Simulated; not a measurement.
## Hf2COS MXene bilayer, AA: dipole of the cell against applied field, fitted and tested on a withheld row

System: Hf2COS MXene bilayer, AA, 2 S, 4 Hf, 2 C and 2 O in the cell. Cell as run: a = 3.296, b = 3.296, c = 30.584 Å, angles 90.0, 90.0, 120.0°, 10 atoms. From the study “Hf2COS MXene bilayer (AA) in a perpendicular field”.

Method: plane-wave DFT, LDA, built-in PAW; response to a field along the normal, atoms held. The program's warnings: vacuum below Fermi and xc potential rough in thin density. There is no gap over 0.03 eV, with or without the field. The main runs have no spin polarisation; a magnetic state could lie lower and would change these results. The field series itself is without spin-orbit coupling.

The table, with one value held back:

| applied field (V/Å) | dipole of the cell (e·Å) |
| --- | --- |
| -0.25 | -0.0968 |
| -0.03 | 0.0628 |
| 0 | 0.0845 |
| 0.03 | 0.1063 |
| 0.15 | 0.1935 |
| 0.25 | ? |

**Question.** What dipole of the cell should the row at applied field = 0.25 V/Å hold? Fit a suitable law to the other rows.

**Law.** In a weak field the induced dipole is proportional to the field, so the points should lie on a straight line whose intercept is the permanent dipole. In symbols, p = c0 + c1 F, with dipole of the cell in e·Å.

**Fit.** Least squares on 5 rows: the means are -0.02 for F and 0.07006 for the value; the sums about the means are Sxx = 0.0848 and Sxy = 0.061536. So c1 = Sxy/Sxx = 0.72566 and c0 = 0.07006 − c1 × (-0.02) = 0.084573.

```
applied field (V/Å)  computed       fit  computed − fit
              -0.25   -0.0968  -0.09684         0.00004
              -0.03    0.0628   0.06280         0.00000
                  0    0.0845   0.08457        -0.00007
               0.03    0.1063   0.10634        -0.00004
               0.15    0.1935   0.19342         0.00008
```

The slope, 0.726 e Å²/V, is the response of the cell; times 14.40 eV Å it is a polarisability volume α of 10.4 Å³. Over the cell's area of 9.411 Å², 4πα/A = 14 Å, which in a slab model is d (1 − 1/ε).

**Prediction.** At applied field = 0.25 V/Å the law predicts 0.26599 e·Å. The computed value is 0.2661 e·Å, 0.00011 above the prediction (under 0.1 % of it). The row lies beyond the fitted rows, so this is an extrapolation. The miss is 2 times the rms residual of the fit, 0.00005.

Measured cost of this study's runs, whether or not they are used above (LDA, Hf2CSO, 10 atoms, k-mesh 18×18×1, cutoff 420 eV), all on 4 threads of Intel Xeon 6975P-C (Granite Rapids), shared host:

| run | runs | wall time |
| --- | --- | --- |
| SCF, bands and DOS | 2 | 50 to 54 s each |
| SCF and bands | 4 | 34 to 38 s each |

[Logs are printed without paths, hosts, clocks, repeated set-up lines and the standing remarks that a program may print on its own settings, such as how far it seeks lower states.]

[Hosts, paths, dates, database ids (printed as entryN), source tags and the programs' standing remarks are cut or masked in the printed files.]

[Maps of the electrostatic potential energy from the program leave out the sawtooth potential of an applied field or a dipole correction, so their vacuum need not be flat; planar profiles and work functions include it.]
